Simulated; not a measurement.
# The 1T-PbCl2 bilayer (AA) between two gates, part 2 of 3

Aim: screening and gap of the neutral 1T-PbCl2 bilayer (AA) between oppositely charged gates.

Plane-wave DFT, LDA, built-in PAW (the session's first sound run).

So far, gap on the k-mesh (eV): step 2 (relaxing the slab) 2.58.

**3. Gated layer, displacement field 0**

The slab is cut off from its images along the normal. Two sheets of opposite charge stand for the gates, so the stack stays neutral in a displacement field; barriers ahead of the sheets keep electrons from leaking to them. The uncharged case sets the zero.

The cell differs from the one that the last finished run ended in (c 48.789 → 47.388 Å).

File input.yaml:

```yaml
crystal:
  lattice:
    - [4.2360550438, 0.0, 0.0]
    - [-2.1180275219, 3.6685312798, 0.0]
    - [0.0, 0.0, 47.388385309]
  atoms:
    - { symbol: Cl, position: [0.6666666667, 0.3333333333, 0.4104381247] }
    - { symbol: Pb, position: [0.0, 0.0, 0.4417442331] }
    - { symbol: Cl, position: [0.3333333333, 0.6666666667, 0.4731171752] }
    - { symbol: Cl, position: [0.6666666667, 0.3333333333, 0.5268828248] }
    - { symbol: Pb, position: [0.0, 0.0, 0.5582557669] }
    - { symbol: Cl, position: [0.3333333333, 0.6666666667, 0.5895618753] }
  periodic: [true, true, false]
  symmetry: { detect: true }
kpoints:
  mp_grid: { grid: [24, 24, 1] }
  band_path:
    path: [[0, 0, 0], [0.5, 0, 0], [0.33333333, 0.33333333, 0], [0, 0, 0]]
    npoints: 16
hamiltonian:
  xc: lda
scf:
  occupations: { method: fermi_dirac, width: 0.05 }
  convergence: { dr2_threshold: 1.0e-10 }
output:
  forces: true
  eigenvalues: true
  dos: { projected: true, e_range: [-3, 3], de: 0.01 }
  write_potential: true
  write_density: true
  volumetric_format: npy
  elf: true
external_charges:
  - { charge: 0, barrier: 10, axis: 3, height: 31.438, sigma: 0.25 }
  - { charge: 0, barrier: 10, axis: 3, height: 15.95, sigma: 0.25 }
```

Launch:

```bash
> dft run input.yaml --threads 4 --pin off --max-ram 6144MiB --backend cpu --events-out ev --progress --plain --runs-dir out
```

Numbers of over 12 decimals in the logs are rounded to 6 here.

Output:

```text
[...]
Crystal: 6 atoms, lattice volume = 736.420 Å³
Basis set: ecut = 420 eV, 14337 PW (Γ)
Bands: 34, of which v1, the nominal top of the filled ones, is band 28 counted from 1 (27 counted from 0)
Symmetry: 6 space group operations
k-points: 61 of 576 (time reversal used)
[...]
SCF iter   1: F=—  HF=-27387.149192 eV  |F-HF|=—  |Δ(HF+E_count)|=         —  Δρ=2.94e-3  dr2=9.19e-2  ethr=1.77e-3  ⟨swp⟩=18.0  Hψ=17374  notcnv=0
[...]
SCF iter  12: F=-27387.120138 eV  HF=-27387.120138 eV  |F-HF|=2.07e-10  |Δ(HF+E_count)|=  4.73e-11  Δρ=2.14e-8  dr2=5.45e-12  ethr=1.00e-12  ⟨swp⟩=18.8  Hψ=17905  notcnv=0
SCF 1 converged in 12 iterations: F = -27387.120138 eV  dr2 = 5.45e-12
[...]
NSCF: frozen V_eff on 49 k-points
[...]
SCF converged after 12 iterations
Free energy (F): -27387.120138 eV
[...]
Internal energy: -27387.120138 eV  (E = F + TS)
E sigma→0 (E₀):  -27387.120138 eV
Fermi energy:    -5.846610 eV
[...]
--- Forces (eV/Å), atoms and charges each counted from 1 ---
  atom   1  Cl     0.00000000     0.00000000     0.00399854
  atom   2  Pb     0.00000000    -0.00000000     0.00039719
  atom   3  Cl     0.00000000    -0.00000000    -0.00196392
  atom   4  Cl     0.00000000     0.00000000     0.00196277
  atom   5  Pb     0.00000000     0.00000000    -0.00039590
  atom   6  Cl     0.00000000    -0.00000000    -0.00400252
  external charge   1     0.00000000     0.00000000     0.00263906
  external charge   2     0.00000000     0.00000000    -0.00263571
  max |Σ_I F_I| component, the external charges' with the atoms': 4.93e-7 eV/Å
--- Band table (eV; the first three rows and the last of 61) ---
  k-point 0: bands = [... 24 lower, -8.7041, -8.4941, -8.2037, -7.5932, -4.6043, -4.4208, -2.6519, -2.6519, ... 2 higher]
  k-point 1: bands = [... 24 lower, -8.6917, -8.4788, -8.1443, -7.5939, -4.5550, -4.3773, -2.6666, -2.6348, ... 2 higher]
  k-point 2: bands = [... 24 lower, -8.6640, -8.4411, -8.0014, -7.5984, -4.4187, -4.2531, -2.7234, -2.6558, ... 2 higher]
  k-point 60: bands = [... 24 lower, -8.4189, -8.4189, -7.4957, -7.1800, -2.4122, -2.4122, -2.1331, -2.1331, ... 2 higher]
```

Elapsed: 66 s, on 4 threads of Arm Neoverse V2, shared host; peak memory 1.7 GiB; 4.3 min of CPU time.

Reading the cycles: dr2 is the Hartree energy of the density residual (eV), the measure of convergence; HF is the Harris–Foulkes estimate of the energy, which meets the free energy F at convergence.

Numbers from this step:

```
gap on the k-mesh                                                                   : 2.576 eV
gap along the path                                                                  : 2.576 eV
smallest direct gap along the path                                                  : 2.989 eV
gap, the smaller of path and mesh                                                   : 2.576 eV
potential beyond the upper barrier and gate, less the barrier, from the Fermi level : 5.847 eV
```

Running mean over a fixed 2.5 Å (it still follows the layers) of the planar mean; beyond a gate it holds the 10 eV model barrier. Table of electron's electrostatic potential energy less the Fermi level by z:

z (Å), electron's electrostatic potential energy less the Fermi level (eV) and a bar from the least value:
```
        4       15.8 ##############################
        5       15.8 ##############################
        6       15.8 ##############################
        7       15.8 ##############################
        8       15.8 ##############################
        9       15.8 ##############################
       10       15.8 ##############################
       11       15.8 ##############################
       12       15.8 ##############################
       13       15.8 ##############################
       14       15.8 ##############################
       15       14.6 ############################
       16       10.6 ######################
       17        6.7 #################
       18        4.3 #############
       19        0.7 ########
       20       -3.8 #
       21       -4.8 
       22       -3.2 ##
       23        0.9 ########
       24        1.5 #########
       25       -1.5 #####
       26       -4.7 
       27       -4.7 
       28       -1.1 #####
       29        2.9 ###########
       30        5.7 ###############
       31        9.1 ####################
       32       13.1 ##########################
       33       15.8 ##############################
       34       15.8 ##############################
       35       15.8 ##############################
       36       15.8 ##############################
       37       15.8 ##############################
       38       15.8 ##############################
       39       15.8 ##############################
       40       15.8 ##############################
       41       15.8 ##############################
       42       15.8 ##############################
       43       15.8 ##############################
```

The density of states has structure finer than the step of the table below, so its rows give means over 0.1 eV, whole bins alone (the curve runs from -3 to 3 eV). Peaks (eV: height): -2.97: 36.6, -2.89: 21.4, -2.73: 14.9, -2.56: 22.4, -1.75: 16.1, -1.65: 23.0, -1.57: 17.0.

The density of states by energy, zero at the Fermi level of the run, which the smearing sets inside the gap; means over each step:

| energy (eV) | density of states (states/eV a cell) |
| --- | --- |
| -2.9 | 16.1 |
| -2.8 | 8.45 |
| -2.7 | 11.6 |
| -2.6 | 14.3 |
| -2.5 | 6.30 |
| -2.4 | 0.00417 |
| -2.3 | 0.205 |
| -2.2 | 0.287 |
| -2.1 | 0.356 |
| -2.0 | 0.491 |
| -1.9 | 3.97 |
| -1.8 | 7.37 |
| -1.7 | 10.0 |
| -1.6 | 12.5 |
| -1.5 | 2.35 |
| -1.4 | 1.59 |
| -1.3 | 0.169 |
| -1.2 | 0 |
| -1.1 | 0 |
| -1.0 | 0 |
| -0.9 | 0 |
| -0.8 | 0 |
| -0.7 | 0 |
| -0.6 | 0 |
| -0.5 | 0 |
| -0.4 | 0 |
| -0.3 | 0 |
| -0.2 | 0 |
| -0.1 | 0 |
| 0.0 | 0 |
| 0.1 | 0 |
| 0.2 | 0 |
| 0.3 | 0 |
| 0.4 | 0 |
| 0.5 | 0 |
| 0.6 | 0 |
| 0.7 | 0 |
| 0.8 | 0 |
| 0.9 | 0 |
| 1.0 | 0 |
| 1.1 | 0 |
| 1.2 | 0.00789 |
| 1.3 | 0.240 |
| 1.4 | 0.329 |
| 1.5 | 0.617 |
| 1.6 | 0.671 |
| 1.7 | 0.748 |
| 1.8 | 0.840 |
| 1.9 | 0.979 |
| 2.0 | 1.27 |
| 2.1 | 2.10 |
| 2.2 | 2.97 |
| 2.3 | 3.81 |
| 2.4 | 5.80 |
| 2.5 | 3.79 |
| 2.6 | 2.98 |
| 2.7 | 2.46 |
| 2.8 | 3.22 |
| 2.9 | 3.91 |

Projected DOS per atom over height of the atomic layer and energy from the Fermi level. Layers: Cl Pb Cl Cl Pb Cl from below.

Ten even steps from '_' (0.00 states/eV) to '@' (3.93 states/eV), each cell a mean:
```
__--____--__
__--____--__
__==____==__
__..____..__
____________
____________
____________
____________
____________
____________
____________
____________
____________
____________
____________
____________
::..----..::
==::====::==
____________
____________
++__####__++
@@__####__@@
```
Columns: height of the atomic layer (Å) from 19.4 to 27.9 (not evenly spaced); rows upwards: energy from the Fermi level (eV) from -2.98 to 2.97.

Electronic bands along the path, in eV, zero at the Fermi level of the run, which the smearing sets inside the gap:

| point | band 25 | band 26 | band 27 | band 28 | band 29 | band 30 | band 31 | band 32 |
| --- | --- | --- | --- | --- | --- | --- | --- | --- |
| Γ | -2.86 | -2.65 | -2.36 | -1.75 | 1.24 | 1.43 | 3.19 | 3.19 |
| halfway | -2.73 | -2.52 | -1.89 | -1.60 | 2.05 | 2.29 | 3.13 | 3.39 |
| M | -2.78 | -2.72 | -1.82 | -1.76 | 2.29 | 2.34 | 3.97 | 4.07 |
| halfway | -2.71 | -2.58 | -1.67 | -1.56 | 2.75 | 2.84 | 3.83 | 3.93 |
| K | -2.57 | -2.57 | -1.65 | -1.33 | 3.43 | 3.43 | 3.71 | 3.71 |
| halfway | -2.73 | -2.49 | -1.70 | -1.62 | 2.49 | 2.73 | 2.81 | 3.18 |
| Γ | -2.86 | -2.65 | -2.36 | -1.75 | 1.24 | 1.43 | 3.19 | 3.19 |

ELF in the ca plane at fractional y = 0.000, with atoms of Pb within 0.2 Å of it. It is the smooth field of the valence electrons, not physical close to the nuclei.

Values, 6 rows by 16 columns, each cell a mean:
```
0.00 0.00 0.00 0.00 0.00 0.00 0.01 0.15 0.31 0.29 0.18 0.01 0.03 0.32 0.20 0.34
0.00 0.00 0.00 0.00 0.00 0.02 0.16 0.24 0.25 0.26 0.22 0.07 0.16 0.21 0.30 0.21
0.00 0.00 0.00 0.00 0.00 0.06 0.42 0.64 0.21 0.18 0.61 0.18 0.42 0.48 0.08 0.43
0.00 0.00 0.00 0.00 0.00 0.05 0.37 0.56 0.19 0.16 0.53 0.16 0.38 0.40 0.11 0.35
0.00 0.00 0.00 0.00 0.00 0.01 0.09 0.16 0.31 0.33 0.16 0.05 0.10 0.21 0.36 0.23
0.00 0.00 0.00 0.00 0.00 0.00 0.01 0.18 0.26 0.23 0.20 0.01 0.03 0.34 0.10 0.35
```
Columns run along c (16.0 Å, from fractional 0.26 to 0.59 of the cell), rows up along a (4.2 Å). Atoms in or near the plane, at fractional coordinates: Pb at (0.44, 0.00), Pb at (0.56, 0.00).

Electrostatic potential energy in the ca plane at fractional y = 0.000, with atoms of Pb within 0.2 Å of it. With pseudopotentials it is smooth inside the atoms' cores, unlike the true potential.

Ten even steps from '0' (-46 eV) to '9' (10 eV), each cell a mean:
```
99999999999888888887762011036778887763011026
99999999999888888887774100257778887775100157
99999999999888888887776544677788887777644567
99999999999888888887777777777778887777777777
99999999999888888887777777777778887777777777
99999999999888888887777777777778887777777777
99999999999888888887777777777778887777777777
99999999999888888887777666677788888777666677
99999999999888888887776312467778887776411367
99999999999888888887763000047778887764000036
99999999999888888887761021036778887762022026
```
Columns run along c (16.0 Å, from fractional 0.26 to 0.59 of the cell; values clipped at the 3rd and 97th percentile), rows up along a (4.2 Å). Atoms in or near the plane, at fractional coordinates: Pb at (0.44, 0.00), Pb at (0.56, 0.00).

Valence density in the ca plane at fractional y = 0.000, with atoms of Pb within 0.2 Å of it. It is the smooth field of the valence electrons, not physical close to the nuclei.

Values in units of 1e0 e/Å³, 6 rows by 16 columns, each cell a mean:
```
0.0 0.0 0.0 0.0 0.0 0.0 0.0 0.1 2.6 3.0 0.1 0.0 0.0 0.6 4.3 0.9
0.0 0.0 0.0 0.0 0.0 0.0 0.0 0.1 0.3 0.4 0.1 0.0 0.1 0.2 0.4 0.2
0.0 0.0 0.0 0.0 0.0 0.0 0.0 0.2 0.1 0.1 0.2 0.1 0.1 0.2 0.1 0.1
0.0 0.0 0.0 0.0 0.0 0.0 0.0 0.2 0.1 0.1 0.2 0.1 0.1 0.1 0.1 0.1
0.0 0.0 0.0 0.0 0.0 0.0 0.0 0.1 0.6 0.7 0.1 0.0 0.0 0.2 0.9 0.3
0.0 0.0 0.0 0.0 0.0 0.0 0.0 0.1 3.5 4.0 0.2 0.0 0.0 0.7 5.9 1.2
```
Columns run along c (16.0 Å, from fractional 0.26 to 0.59 of the cell), rows up along a (4.2 Å). Atoms in or near the plane, at fractional coordinates: Pb at (0.44, 0.00), Pb at (0.56, 0.00).

The gap, the smaller of path and mesh, is 2.576 eV.

**4. Gated layer, displacement field 0.905 V/nm**

Edit input.yaml of step 3 so:

```diff
@@ -27,3 +27,2 @@
   eigenvalues: true
-  dos: { projected: true, e_range: [-3, 3], de: 0.01 }
   write_potential: true
@@ -31,5 +30,6 @@
   volumetric_format: npy
-  elf: true
 external_charges:
   - { charge: 0, barrier: 10, axis: 3, height: 31.438, sigma: 0.25 }
+  - { charge: -0.00777, axis: 3, height: 32.938, sigma: 0.5 }
   - { charge: 0, barrier: 10, axis: 3, height: 15.95, sigma: 0.25 }
+  - { charge: 0.00777, axis: 3, height: 14.45, sigma: 0.5 }
```

Output:

```text
[...]
Crystal: 6 atoms, lattice volume = 736.420 Å³
Basis set: ecut = 420 eV, 14337 PW (Γ)
Bands: 34, of which v1, the nominal top of the filled ones, is band 28 counted from 1 (27 counted from 0)
Symmetry: 6 space group operations
k-points: 61 of 576 (time reversal used)
[...]
SCF iter   1: F=—  HF=-27388.149721 eV  |F-HF|=—  |Δ(HF+E_count)|=         —  Δρ=1.41e-2  dr2=3.21e0  ethr=3.10e-3  ⟨swp⟩=17.6  Hψ=16960  notcnv=0
[...]
SCF iter  13: F=-27387.116659 eV  HF=-27387.116659 eV  |F-HF|=4.73e-11  |Δ(HF+E_count)|=  3.64e-12  Δρ=5.71e-8  dr2=8.18e-11  ethr=1.00e-12  ⟨swp⟩=23.0  Hψ=20372  notcnv=0
SCF 1 converged in 13 iterations: F = -27387.116659 eV  dr2 = 8.18e-11
[...]
SCF converged after 13 iterations
Free energy (F): -27387.116659 eV
[...]
Internal energy: -27387.116659 eV  (E = F + TS)
E sigma→0 (E₀):  -27387.116659 eV
Fermi energy:    -5.849544 eV
[...]
--- Forces (eV/Å), atoms and charges each counted from 1 ---
  atom   1  Cl     0.00000000     0.00000000    -0.01980077
  atom   2  Pb     0.00000000    -0.00000000     0.04720190
  atom   3  Cl     0.00000000    -0.00000000    -0.02485700
  atom   4  Cl     0.00000000     0.00000000    -0.02145008
  atom   5  Pb     0.00000000     0.00000000     0.04645541
  atom   6  Cl    -0.00000000    -0.00000000    -0.02723071
  external charge   1     0.00000000     0.00000000     0.00248137
  external charge   2     0.00000000     0.00000000    -0.00035154
  external charge   3     0.00000000     0.00000000    -0.00280462
  external charge   4     0.00000000     0.00000000     0.00035144
  max |Σ_I F_I| component, the external charges' with the atoms': 4.60e-6 eV/Å
--- Band table (eV; the first three rows and the last of 61) ---
  k-point 0: bands = [... 24 lower, -8.6749, -8.5070, -8.1916, -7.5886, -4.6279, -4.3979, -2.6793, -2.6793, ... 2 higher]
  k-point 1: bands = [... 24 lower, -8.6626, -8.4857, -8.1368, -7.5887, -4.5792, -4.3538, -2.6999, -2.6618, ... 2 higher]
  k-point 2: bands = [... 24 lower, -8.6358, -8.4404, -8.0023, -7.5905, -4.4443, -4.2283, -2.7673, -2.6126, ... 2 higher]
  k-point 60: bands = [... 24 lower, -8.4187, -8.4003, -7.5103, -7.1658, -2.4360, -2.4215, -2.1396, -2.1252, ... 2 higher]
```

The job ended after 67 s (4 threads; peak memory 1.6 GiB).

Numbers from this step:

```yaml
gap_on_the_k_mesh: 2.538 eV
gap_along_the_path: 2.538 eV
smallest_direct_gap_along_the_path: 2.961 eV
gap_the_smaller_of_path_and_mesh: 2.538 eV
potential_beyond_the_upper_barrier_and_gate_less_the_barrier_from_the_fermi_level: 6.323 eV
```

The electronic bands at the labelled points (eV, zero at the Fermi level of the run, which the smearing sets inside the gap):

| point | band 25 | band 26 | band 27 | band 28 | band 29 | band 30 | band 31 | band 32 |
| --- | --- | --- | --- | --- | --- | --- | --- | --- |
| Γ | -2.83 | -2.66 | -2.34 | -1.74 | 1.22 | 1.45 | 3.17 | 3.17 |
| halfway | -2.71 | -2.51 | -1.90 | -1.58 | 2.04 | 2.31 | 3.12 | 3.41 |
| M | -2.74 | -2.70 | -1.85 | -1.72 | 2.24 | 2.39 | 3.95 | 4.05 |
| halfway | -2.70 | -2.56 | -1.70 | -1.52 | 2.72 | 2.88 | 3.80 | 3.95 |
| K | -2.57 | -2.55 | -1.66 | -1.32 | 3.41 | 3.43 | 3.71 | 3.72 |
| halfway | -2.72 | -2.47 | -1.74 | -1.58 | 2.48 | 2.73 | 2.81 | 3.19 |
| Γ | -2.83 | -2.66 | -2.34 | -1.74 | 1.22 | 1.45 | 3.17 | 3.17 |

The gap, the smaller of path and mesh, is 2.538 eV.

**5. Gated layer, displacement field 1.81 V/nm**

Edit input.yaml of step 4 so:

```diff
@@ -32,4 +32,4 @@
   - { charge: 0, barrier: 10, axis: 3, height: 31.438, sigma: 0.25 }
-  - { charge: -0.00777, axis: 3, height: 32.938, sigma: 0.5 }
+  - { charge: -0.01554, axis: 3, height: 32.938, sigma: 0.5 }
   - { charge: 0, barrier: 10, axis: 3, height: 15.95, sigma: 0.25 }
-  - { charge: 0.00777, axis: 3, height: 14.45, sigma: 0.5 }
+  - { charge: 0.01554, axis: 3, height: 14.45, sigma: 0.5 }
```

Output:

```text
[...]
Crystal: 6 atoms, lattice volume = 736.420 Å³
Basis set: ecut = 420 eV, 14337 PW (Γ)
Bands: 34, of which v1, the nominal top of the filled ones, is band 28 counted from 1 (27 counted from 0)
Symmetry: 6 space group operations
k-points: 61 of 576 (time reversal used)
[...]
--- Band table (eV; the first three rows and the last of 61) ---
  k-point 0: bands = [... 24 lower, -8.6147, -8.5404, -8.1608, -7.5752, -4.6803, -4.3477, -2.7357, -2.7357, ... 2 higher]
  k-point 1: bands = [... 24 lower, -8.6031, -8.5036, -8.1166, -7.5732, -4.6324, -4.3029, -2.7611, -2.7178, ... 2 higher]
  k-point 2: bands = [... 24 lower, -8.5780, -8.4389, -8.0040, -7.5679, -4.4991, -4.1760, -2.8341, -2.6661, ... 2 higher]
  k-point 60: bands = [... 24 lower, -8.4018, -8.3647, -7.5483, -7.1291, -2.4822, -2.4595, -2.1888, -2.0902, ... 2 higher]
[key lines of the parts left out:]
SCF converged after 13 iterations
Free energy (F): -27387.106222 eV
Fermi energy:    -5.854497 eV
```

The job ended after 67 s (4 threads; peak memory 1.6 GiB; 4.4 min of CPU time).

The electronic bands at the labelled points (eV, zero at the Fermi level of the run, which the smearing sets inside the gap):

| point | band 25 | band 26 | band 27 | band 28 | band 29 | band 30 | band 31 | band 32 |
| --- | --- | --- | --- | --- | --- | --- | --- | --- |
| Γ | -2.76 | -2.69 | -2.31 | -1.72 | 1.17 | 1.51 | 3.12 | 3.12 |
| halfway | -2.65 | -2.49 | -1.93 | -1.54 | 2.00 | 2.36 | 3.08 | 3.45 |
| M | -2.69 | -2.65 | -1.90 | -1.66 | 2.18 | 2.46 | 3.91 | 4.00 |
| halfway | -2.67 | -2.52 | -1.75 | -1.46 | 2.66 | 2.95 | 3.74 | 3.90 |
| K | -2.55 | -2.51 | -1.69 | -1.27 | 3.37 | 3.40 | 3.67 | 3.76 |
| halfway | -2.69 | -2.45 | -1.79 | -1.51 | 2.44 | 2.72 | 2.84 | 3.23 |
| Γ | -2.76 | -2.69 | -2.31 | -1.72 | 1.17 | 1.51 | 3.12 | 3.12 |

The gap, the smaller of path and mesh, is 2.449 eV.

**6. Gated layer, displacement field 2.71 V/nm**

Edit input.yaml of step 5 so:

```diff
@@ -32,4 +32,4 @@
   - { charge: 0, barrier: 10, axis: 3, height: 31.438, sigma: 0.25 }
-  - { charge: -0.01554, axis: 3, height: 32.938, sigma: 0.5 }
+  - { charge: -0.02331, axis: 3, height: 32.938, sigma: 0.5 }
   - { charge: 0, barrier: 10, axis: 3, height: 15.95, sigma: 0.25 }
-  - { charge: 0.01554, axis: 3, height: 14.45, sigma: 0.5 }
+  - { charge: 0.02331, axis: 3, height: 14.45, sigma: 0.5 }
```

Output:

```text
[...]
Crystal: 6 atoms, lattice volume = 736.420 Å³
Basis set: ecut = 420 eV, 14337 PW (Γ)
Bands: 34, of which v1, the nominal top of the filled ones, is band 28 counted from 1 (27 counted from 0)
Symmetry: 6 space group operations
k-points: 61 of 576 (time reversal used)
[...]
--- Band table (eV; the first three rows and the last of 61) ---
  k-point 0: bands = [... 24 lower, -8.5445, -8.5445, -8.1203, -7.5531, -4.7431, -4.2886, -2.8005, -2.8005, ... 2 higher]
  k-point 1: bands = [... 24 lower, -8.5339, -8.5206, -8.0879, -7.5481, -4.6957, -4.2434, -2.8284, -2.7825, ... 2 higher]
  k-point 2: bands = [... 24 lower, -8.5109, -8.4368, -8.0035, -7.5332, -4.5634, -4.1158, -2.9040, -2.7303, ... 2 higher]
  k-point 60: bands = [... 24 lower, -8.3725, -8.3164, -7.5998, -7.0797, -2.5398, -2.5135, -2.2496, -2.0407, ... 2 higher]
[key lines of the parts left out:]
SCF converged after 13 iterations
Free energy (F): -27387.088830 eV
Fermi energy:    -5.858909 eV
```

Run time: 68 s. Hardware: 4 threads; peak memory 1.6 GiB.

Electronic bands along the path, in eV, zero at the Fermi level of the run, which the smearing sets inside the gap:

| point | band 25 | band 26 | band 27 | band 28 | band 29 | band 30 | band 31 | band 32 |
| --- | --- | --- | --- | --- | --- | --- | --- | --- |
| Γ | -2.69 | -2.69 | -2.26 | -1.69 | 1.12 | 1.57 | 3.06 | 3.06 |
| halfway | -2.59 | -2.45 | -1.98 | -1.48 | 1.94 | 2.42 | 3.03 | 3.51 |
| M | -2.63 | -2.59 | -1.94 | -1.59 | 2.12 | 2.53 | 3.85 | 3.94 |
| halfway | -2.63 | -2.47 | -1.80 | -1.40 | 2.60 | 3.01 | 3.68 | 3.84 |
| K | -2.51 | -2.46 | -1.74 | -1.22 | 3.32 | 3.35 | 3.61 | 3.82 |
| halfway | -2.65 | -2.41 | -1.85 | -1.44 | 2.38 | 2.69 | 2.89 | 3.27 |
| Γ | -2.69 | -2.69 | -2.26 | -1.69 | 1.12 | 1.57 | 3.06 | 3.06 |

The gap, the smaller of path and mesh, is 2.337 eV.

(Part 2 of 3 ends here.)

[Logs are printed without paths, hosts, clocks, repeated set-up lines and the standing remarks that a program may print on its own settings, such as how far it seeks lower states.]

[Hosts, paths, dates, database ids (printed as entryN), source tags and the programs' standing remarks are cut or masked in the printed files.]

[Maps of the electrostatic potential energy from the program leave out the sawtooth potential of an applied field or a dipole correction, so their vacuum need not be flat; planar profiles and work functions include it.]
